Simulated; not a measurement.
**BiSb (model cell, started as wurtzite): phonon inputs changed**

Wanted: the effect of changed and faulty phonon settings on BiSb (model cell, started as wurtzite).

Main program and level: unnamed code; DFT PBEsol, scalar-relativistic, plane waves, PAW.

The structure was built from a prototype and need not be the compound's stable phase.

## (1) The structure

Symmetry: P6_3mc, No. 186, hexagonal system. Conventional cell: a = 5.297 Å, b = 5.297 Å, c = 6.602 Å, α = 90.00°, β = 90.00°, γ = 120.00°. Sb has 4 Bi at 2.96 to 3.08 Å nearest. Bi has 4 Sb at 2.96 to 3.08 Å nearest. Farther neighbours are not listed.

Structure file:

```cif
data_structure
_symmetry_space_group_name_H-M 'P6_3mc'
_symmetry_Int_Tables_number 186
_cell_length_a 5.2973
_cell_length_b 5.2973
_cell_length_c 6.6017
_cell_angle_alpha 90.000
_cell_angle_beta 90.000
_cell_angle_gamma 120.000
_cell_volume 160.44
loop_
_atom_site_label
_atom_site_type_symbol
_atom_site_symmetry_multiplicity
_atom_site_Wyckoff_symbol
_atom_site_fract_x
_atom_site_fract_y
_atom_site_fract_z
_atom_site_occupancy
Sb1 Sb 2 b 0.33333 0.66667 0.96318 1
Bi1 Bi 2 b 0.33333 0.66667 0.41182 1
```

## (2) Linear response at the zone centre

The cell comes from relaxations at this level that are not shown. The zone centre comes first: it holds the modes that light can see, as far as symmetry allows. No field response is asked, since the mesh shows no gap.

The input, input.yaml:

```yaml
crystal:
  lattice:
    - [5.2973098133, 0.0, 0.0]
    - [-2.6486549066, 4.58760487, 0.0]
    - [0.0, 0.0, 6.6017445695]
  atoms:
    - { symbol: Sb, position: [0.3333333333, 0.6666666667, -0.0368223212] }
    - { symbol: Sb, position: [0.6666666667, 0.3333333333, 0.4631776788] }
    - { symbol: Bi, position: [0.3333333333, 0.6666666667, 0.4118223212] }
    - { symbol: Bi, position: [0.6666666667, 0.3333333333, 0.9118223212] }
kpoints:
  mp_grid: { grid: [10, 10, 6] }
hamiltonian:
  xc: pbesol
scf:
  occupations: { method: methfessel_paxton, width: 0.15 }
output:
  eigenvalues: true
phonons:
  method: dfpt
```

The run is started by

```bash
dft run input.yaml --threads 4 --pin off --max-ram 7168MiB --backend cpu --events-out ev --progress --plain --runs-dir out
```

Numbers of over 12 decimals in the logs are rounded to 6 here.

Output:

```text
Engine: dft, aarch64-unknown-linux-gnu
Pseudopotentials: kind: paw
Pseudopotential: Sb, paw, valence charge 15, recommended cutoff 420 eV (normal), Sb.paw
Pseudopotential: Bi, paw, valence charge 15, recommended cutoff 420 eV (normal), Bi.paw
Functional definition: PBEsol
  exchange = pbesol_x
  correlation = pbesol_c
Crystal: 4 atoms, lattice volume = 160.435 Å³
Basis set: ecut = 420 eV, 3089 PW (Γ), exchange–correlation on 72×72×96 points (8 copies of the dense FFT grid, shifted against one another)
Bands: 36, of which v1, the nominal top of the filled ones, is band 30 counted from 1 (29 counted from 0)
Symmetry: 12 space group operations
k-points: 172 of 600 (irreducible under 2 space group operations, time reversal used)
Non-local potential: Sb, projectors of the file, l = 0: 2, l = 1: 2, l = 2: 2, l = 3: 2
Non-local potential: Bi, projectors of the file, l = 0: 2, l = 1: 2, l = 2: 2, l = 3: 2
PAW form: soft (Blöchl's): semilocal exchange-correlation on the pseudo side does not see the compensation charge
PAW frozen core: Sb, regenerated for the run's functional, and the local potential with it (the file was generated under x = pbe(κ = 0.804, μ = 0.219515), c = pbe(β = 0.066725))
PAW frozen core: Bi, regenerated for the run's functional, and the local potential with it (the file was generated under x = pbe(κ = 0.804, μ = 0.219515), c = pbe(β = 0.066725))
PAW one-centre angular grid: Sb, 590 points (default); XC on 64 Gauss nodes
PAW one-centre angular grid: Bi, 590 points (default); XC on 64 Gauss nodes
Initial density: superposition of atomic densities (neutral atoms: chi_scale 0, normalization atom), corrected by the library's trained network
Initial wavefunctions: pseudopotential atomic-orbital guess
Functional: x = pbesol(κ = 0.804, μ = 0.123457), c = pbesol(β = 0.046)
SCF iter   1: F=—  HF=-37299.527348 eV  |F-HF|=—  |Δ(HF+E_count)|=         —  Δρ=2.18e-3  dr2=5.56e-3  ethr=1.77e-3  ⟨swp⟩=6.4  Hψ=25699  notcnv=0
preconditioner: auto → LDOS  [insulator: Δε(μ)=0.097 eV  Ē_g=7.736 eV  σ=0.150 eV  W_gap=0.50  n_scr=22 (ndim 8)  ℏωp=13.1 eV  f_vac=0.129  D(μ)=1.21/eV (n_scr^D=2)  ε∞_Penn≈3.9  β→1.0]
SCF iter   2: F=—  HF=-37299.524967 eV  |F-HF|=—  |Δ(HF+E_count)|=   2.38e-3  S|Δr|=    0.00e0  Δρ=6.17e-4  dr2=7.54e-4  ethr=9.26e-6  ⟨swp⟩=2.0  Hψ=12773  notcnv=0
SCF iter   3: F=—  HF=-37299.524708 eV  |F-HF|=—  |Δ(HF+E_count)|=   2.58e-4  S|Δr|=    0.00e0  Δρ=2.91e-4  dr2=1.54e-4  ethr=1.26e-6  ⟨swp⟩=2.0  Hψ=11255  notcnv=0
SCF iter   4: F=—  HF=-37299.524655 eV  |F-HF|=—  |Δ(HF+E_count)|=   5.29e-5  S|Δr|=    0.00e0  Δρ=6.18e-5  dr2=5.47e-6  ethr=2.57e-7  ⟨swp⟩=2.0  Hψ=9515  notcnv=0
SCF iter   5: F=—  HF=-37299.524656 eV  |F-HF|=—  |Δ(HF+E_count)|=   1.09e-6  S|Δr|=    0.00e0  Δρ=1.96e-5  dr2=8.25e-7  ethr=9.12e-9  ⟨swp⟩=2.0  Hψ=11305  notcnv=0
SCF iter   6: F=—  HF=-37299.524656 eV  |F-HF|=—  |Δ(HF+E_count)|=   1.61e-7  S|Δr|=    0.00e0  Δρ=6.12e-6  dr2=6.07e-8  ethr=1.37e-9  ⟨swp⟩=2.0  Hψ=11240  notcnv=0
SCF iter   7: F=—  HF=-37299.524656 eV  |F-HF|=—  |Δ(HF+E_count)|=   1.07e-8  S|Δr|=    0.00e0  Δρ=1.88e-6  dr2=7.41e-9  ethr=1.01e-10  ⟨swp⟩=2.0  Hψ=11270  notcnv=0
SCF iter   8: F=—  HF=-37299.524656 eV  |F-HF|=—  |Δ(HF+E_count)|=   1.88e-9  S|Δr|=    0.00e0  Δρ=3.60e-7  dr2=1.73e-10  ethr=1.24e-11  ⟨swp⟩=2.0  Hψ=11240  notcnv=0
SCF iter   9: F=-37299.524656 eV  HF=-37299.524656 eV  |F-HF|=2.91e-11  |Δ(HF+E_count)|=  2.33e-10  S|Δr|=    0.00e0  Δρ=5.50e-8  dr2=4.51e-12  ethr=1.00e-12  ⟨swp⟩=8.2  Hψ=35648  notcnv=0
SCF 1 converged in 9 iterations: F = -37299.524656 eV  dr2 = 4.51e-12
  greatest PAW one-centre occupation: 0.996 electrons in one spin orbital (limit 2), on the Sb atom at site 1 (counted from 0), in its partial waves of l = 2
DFPT response loops at Γ: preconditioner auto → Kerker (q_TF=auto, 2.316 Å⁻¹) (partly filled bands, converged f_vac=0.137); β = 1.00, the filter's whole step (`scf.mixing.beta` (0.50) is not read by the response loops under this deck's `scf.mixing.preconditioner`; to damp them name `kerker` or `kerker_dos`, under which they read `scf.mixing.beta`, and type it under 1.00, their step now; both keys bind the ground state too); Broyden in place of MSR1
SCF converged after 9 iterations
Stability not checked: this state was not tested for a lower state beside it, because cold or Methfessel-Paxton smearing, or corrected tetrahedra, fill the levels in a way that the test cannot read (fill_not_monotonic; see scf.lower_state_search)
Free energy (F): -37299.524656 eV
Harris-Foulkes:  -37299.524656 eV  (|F-HF|=2.91e-11)
Internal energy: -37299.526342 eV  (E = F + TS)
E sigma→0 (E₀):  -37299.525078 eV
Entropy (-TS):   0.001686 eV (0.422 meV/atom)
Fermi energy:    7.443440 eV
Step filling:    the computed levels leave a gap of 0.0000 eV = 0.0 smearing widths at the electron count; against every level under it full and every level over it empty, smearing changes F+E_penalty+E_count by +0.319 meV and its σ→0 estimate by -0.103 meV
--- Per-component energies (eV) ---
  E_band       = -710.980153
  E_kinetic    = 1019.305549
  E_local      = -7438.997575  (includes V_loc(G=0)·N_el)
  E_nonlocal   = 1851.169916
  E_hartree    = 2949.477352
  E_xc         = -574.607770
  E_vxc        = -480.179722  (∫ρ·V_xc dr)
  E_paw        = -30017.313893  (= ΣΔE_a)
  E_vpaw       = -1561.232111  (= ΣTr[D̂ρ^β])
  E_aug_tail   = -0.000928  (compensation charges beyond the density's cutoff)
  E_ewald      = -5089.402211
  E_core_change = 0.843218  (= ΣΔE_core)
  E_smearing   = 0.001686  (= −TS)
  E_closure    = 0.000000  (closes the sum)
  Σ components = -37299.524656   (vs F -37299.524656, Δ=0.00e0)
--- Band table (eV; the first three rows and the last of 172) ---
  k-point 0: bands = [... 26 lower, 3.9656, 5.6446, 5.6446, 5.6499, 7.4079, 7.4079, 9.4770, 9.4770, ... 2 higher]
  k-point 1: bands = [... 26 lower, 4.0476, 5.4750, 5.4750, 6.0357, 7.5249, 7.5249, 9.1112, 9.2607, ... 2 higher]
  k-point 2: bands = [... 26 lower, 4.2851, 5.0840, 5.0840, 6.4917, 7.8292, 7.8292, 8.0895, 8.7801, ... 2 higher]
  k-point 171: bands = [... 26 lower, 4.4527, 4.5371, 5.9560, 7.2250, 7.9633, 9.3376, 9.7702, 9.9953, ... 2 higher]
--- Phonons (Γ-DFPT): 4 representative perturbations + reference, on 172 of 600 k-points (Σ response iterations 12) ---
  k mesh reduced under 2 symmetry operations, with k and −k counted as one. Each operation leaves every solved perturbation unchanged. A smaller set is not used because it would not reduce the number of displacements times k-points to solve
  ASR residual: 7.256e-5 → 0.000e0 eV/Å²; symmetrization residual: 3.519e-5 eV/Å²
  ASR residual per site (eV/Å²): 8.97e-6 8.97e-6 7.26e-5 7.26e-5
  Γ frequencies (cm⁻¹): -10.39 -10.39 0.00 0.00 0.00 59.32 93.75 93.75 117.66 125.45 125.45 137.18
  non-analytic LO–TO correction: not included (Born effective charges unavailable; polar crystals: no LO–TO splitting at Γ)
```

The job ended after 2.3 min (4 threads of Arm Neoverse V2, shared host; peak memory 3.3 GiB; 9 min of CPU time).

Reading the cycles: dr2 is the Hartree energy of the density residual (eV), the measure of convergence; HF is the Harris–Foulkes estimate of the energy, which meets the free energy F at convergence.

This step gave:

* volume per atom: 40.11 Å³
* gap on the k-mesh: 0 eV
* sum-rule residual before enforcement: 7.26e-5 eV/Å²
* point group: 6mm
* highest optical mode at the zone centre (no LO-TO term): 137.2 cm⁻¹
* lowest optical zone-centre mode: -10.39 cm⁻¹

Patterns of degenerate modes are one choice out of their space. Modes at Γ, with each element's share of the kinetic energy (negative means imaginary):

| mode | frequency (cm⁻¹) | symmetry | Sb % | Bi % |
| --- | --- | --- | --- | --- |
| 1 | -10.4 | E2 | 39 | 61 |
| 2 | -10.4 | E2 | 39 | 61 |
| 3 | 0.0 | acoustic | 37 | 63 |
| 4 | 0.0 | acoustic | 37 | 63 |
| 5 | 0.0 | acoustic | 37 | 63 |
| 6 | 59.3 | B1 | 33 | 67 |
| 7 | 93.8 | E2 | 61 | 39 |
| 8 | 93.8 | E2 | 61 | 39 |
| 9 | 117.7 | A1 | 63 | 37 |
| 10 | 125.5 | E1 | 63 | 37 |
| 11 | 125.5 | E1 | 63 | 37 |
| 12 | 137.2 | B1 | 67 | 33 |

Displacements in mode 6 (59.3 cm⁻¹), the largest set to 1:
```
Sb1  0.00  0.00  0.93
Sb2  0.00  0.00 -0.93
Bi3  0.00  0.00  1.00
Bi4  0.00  0.00 -1.00
```

Displacements in mode 12 (137.2 cm⁻¹), the largest set to 1:
```
Sb1  0.00  0.00  1.00
Sb2  0.00  0.00 -1.00
Bi3  0.00  0.00 -0.54
Bi4  0.00  0.00  0.54
```

Before it was imposed, the acoustic sum rule was missed by 7.3e-5 eV/Å². Small misses are needed for a sound result but don't prove that mesh and cutoff are converged. The lowest optical mode is imaginary, 10.4i cm⁻¹, so the energy falls along it.

## (3) The dispersion

The mesh has a single point along some directions, so zone-edge points there are not solved. Linear response on a 2×2×1 q mesh gives force constants as far as a supercell of that size would.

input.yaml: that of step 2 with these lines changed.

```diff
@@ -20 +20,9 @@
   method: dfpt
+  qmesh: [2, 2, 1]
+  temperatures: { t_max: 1000, t_step: 50 }
+  qpath:
+    path:
+      - [[0.0, 0.0, 0.0], [0.5, 0.0, 0.0], [0.33333333, 0.33333333, 0.0], [0.0, 0.0, 0.0], [0.0, 0.0, 0.5], [0.5, 0.0, 0.5], [0.33333333, 0.33333333, 0.5], [0.0, 0.0, 0.5]]
+      - [[0.5, 0.0, 0.5], [0.5, 0.0, 0.0]]
+      - [[0.33333333, 0.33333333, 0.5], [0.33333333, 0.33333333, 0.0]]
+    npoints: 10
```

Output:

```text
[...]
Crystal: 4 atoms, lattice volume = 160.435 Å³
Basis set: ecut = 420 eV, 3089 PW (Γ), exchange–correlation on 72×72×96 points (8 copies of the dense FFT grid, shifted against one another)
Bands: 36, of which v1, the nominal top of the filled ones, is band 30 counted from 1 (29 counted from 0)
Symmetry: 12 space group operations
k-points: 56 of 600 (time reversal used)
[...]
SCF iter   1: F=—  HF=-37299.527363 eV  |F-HF|=—  |Δ(HF+E_count)|=         —  Δρ=2.17e-3  dr2=5.54e-3  ethr=1.77e-3  ⟨swp⟩=6.4  Hψ=8391  notcnv=0
[...]
SCF iter   9: F=-37299.524656 eV  HF=-37299.524656 eV  |F-HF|=4.37e-11  |Δ(HF+E_count)|=  2.11e-10  S|Δr|=    0.00e0  Δρ=5.67e-8  dr2=4.70e-12  ethr=1.00e-12  ⟨swp⟩=7.7  Hψ=11532  notcnv=0
SCF 1 converged in 9 iterations: F = -37299.524656 eV  dr2 = 4.70e-12
[...]
phonons: the bands overlap, so this run is a metal and interpolates without the dipole-dipole term. If the crystal is really an insulator or semiconductor, its LO-TO splitting is missing
NSCF: frozen V_eff on 56 k-points
[...]
DFPT response loops at q = (0, 0, 0) (fractional): preconditioner auto → Kerker (q_TF=auto, 2.316 Å⁻¹) (partly filled bands, converged f_vac=0.137); β = 1.00, the filter's whole step (`scf.mixing.beta` (0.50) is not read by the response loops under this deck's `scf.mixing.preconditioner`; to damp them name `kerker` or `kerker_dos`, under which they read `scf.mixing.beta`, and type it under 1.00, their step now; both keys bind the ground state too); Broyden in place of MSR1
[...]
SCF converged after 9 iterations
[...]
Free energy (F): -37299.524656 eV
[...]
Internal energy: -37299.526342 eV  (E = F + TS)
E sigma→0 (E₀):  -37299.525078 eV
Entropy (-TS):   0.001686 eV (0.422 meV/atom)
Fermi energy:    7.443440 eV
[...]
--- Band table (eV; the first three rows and the last of 56) ---
  k-point 0: bands = [... 26 lower, 3.9656, 5.6446, 5.6446, 5.6499, 7.4079, 7.4079, 9.4770, 9.4770, ... 2 higher]
  k-point 1: bands = [... 26 lower, 4.0476, 5.4750, 5.4750, 6.0357, 7.5249, 7.5249, 9.1112, 9.2607, ... 2 higher]
  k-point 2: bands = [... 26 lower, 4.2851, 5.0840, 5.0840, 6.4917, 7.8292, 7.8292, 8.0895, 8.7801, ... 2 higher]
  k-point 55: bands = [... 26 lower, 5.7800, 5.7800, 6.9329, 6.9329, 7.7892, 7.7892, 8.3978, 8.3978, ... 2 higher]
--- Phonons (Γ-DFPT): 4 representative perturbations + reference (Σ response iterations 12) ---
  ASR residual: 8.884e-5 → 0.000e0 eV/Å²; symmetrization residual: 3.229e-5 eV/Å²
  ASR residual per site (eV/Å²): 3.26e-5 3.26e-5 8.88e-5 8.88e-5
[...]
--- Phonons (arbitrary-q DFPT): 2 irreducible q on the 2×2×1 mesh ---
  q = [0.0000, 0.0000, 0.0000] (star 1, of the zone-centre solve; hermiticity 1.22e-5, symmetrization 1.24e-10): -10.39 -10.39 -0.00 0.00 0.00 59.32 93.75 93.75 117.66 125.45 125.45 137.18
  q = [0.0000, -0.5000, 0.0000] (star 3, 6 solved perturbations on 172 of 600 k-point pairs; hermiticity 7.18e-5, symmetrization 1.57e-5): -7.29 20.35 33.65 48.40 73.63 74.46 91.61 91.72 101.21 106.07 124.23 130.29
  sum rule: each row above includes the acoustic sum rule's correction from the zone centre's row sums; it moved no ω² by more than (0.34 cm⁻¹)²
  mesh force constants: q→R imaginary residual 9.03e-18; ASR residual 8.884e-5 → 0.000e0 eV/Å²; symmetrization residual 3.553e-15 eV/Å²
  interpolated dispersion: 93 rows × 12 modes
  density of states and harmonic sums: on the 14×14×10 q-mesh, interpolated from the force constants of a 2×2×1 supercell (no non-analytic term)
  largest difference from the sums on the solved wave vectors: F 4.98e-1 eV, S 6.37e-4 and C_V 1.39e-4 eV/K
  zero-point energy: 0.055340 eV/cell   skipped modes (ω ≤ 0): 88, of them read as no rigid motion or as one in doubt: 85 (3.852e-1 modes/cell left out, lowest -16.70 cm⁻¹)   left out of the sums: 3.22e-2 of the cell's modes: C_V's classical limit lies that fraction below 3 k_B per atom; for a crystal, a wire or a layer, F and S can be off by more, and a phonons.interpolated_qmesh denser along its periods is the remedy for the sampling
```

Run time: 4.5 min. Hardware: 4 threads; peak memory 2.7 GiB; 17 min of CPU time.

This step gave:

```
sum-rule residual before enforcement                          : 8.88e-5 eV/Å²
lowest mode on the q mesh (acoustic modes at Γ apart)         : -10.39 cm⁻¹
highest frequency at a solved wavevector (no LO-TO term at Γ) : 137.2 cm⁻¹
```

Frequencies (cm⁻¹) solved at each irreducible wavevector; negative means imaginary. Frequencies by wavevector, by row:

| q in reciprocal lattice units | star | mode 1 | mode 2 | mode 3 | mode 4 | mode 10 | mode 11 | mode 12 |
| --- | --- | --- | --- | --- | --- | --- | --- | --- |
| 0 0 0 | 1 | -10.4 | -10.4 | 0 | 0 | 125.5 | 125.5 | 137.2 |
| 0 -0.5 0 | 3 | -7.3 | 20.4 | 33.6 | 48.4 | 106.1 | 124.2 | 130.3 |

Symmetry leaves 2 wavevectors to solve. The lowest mode among them, the acoustic zeros apart, lies at Γ and is imaginary, 10.4i cm⁻¹, so the energy falls along it.

(Part 1 of 2 ends here.)

[Logs are printed without paths, hosts, clocks, repeated set-up lines and the standing remarks that a program may print on its own settings, such as how far it seeks lower states.]

[Hosts, paths, dates, database ids (printed as entryN), source tags and the programs' standing remarks are cut or masked in the printed files.]
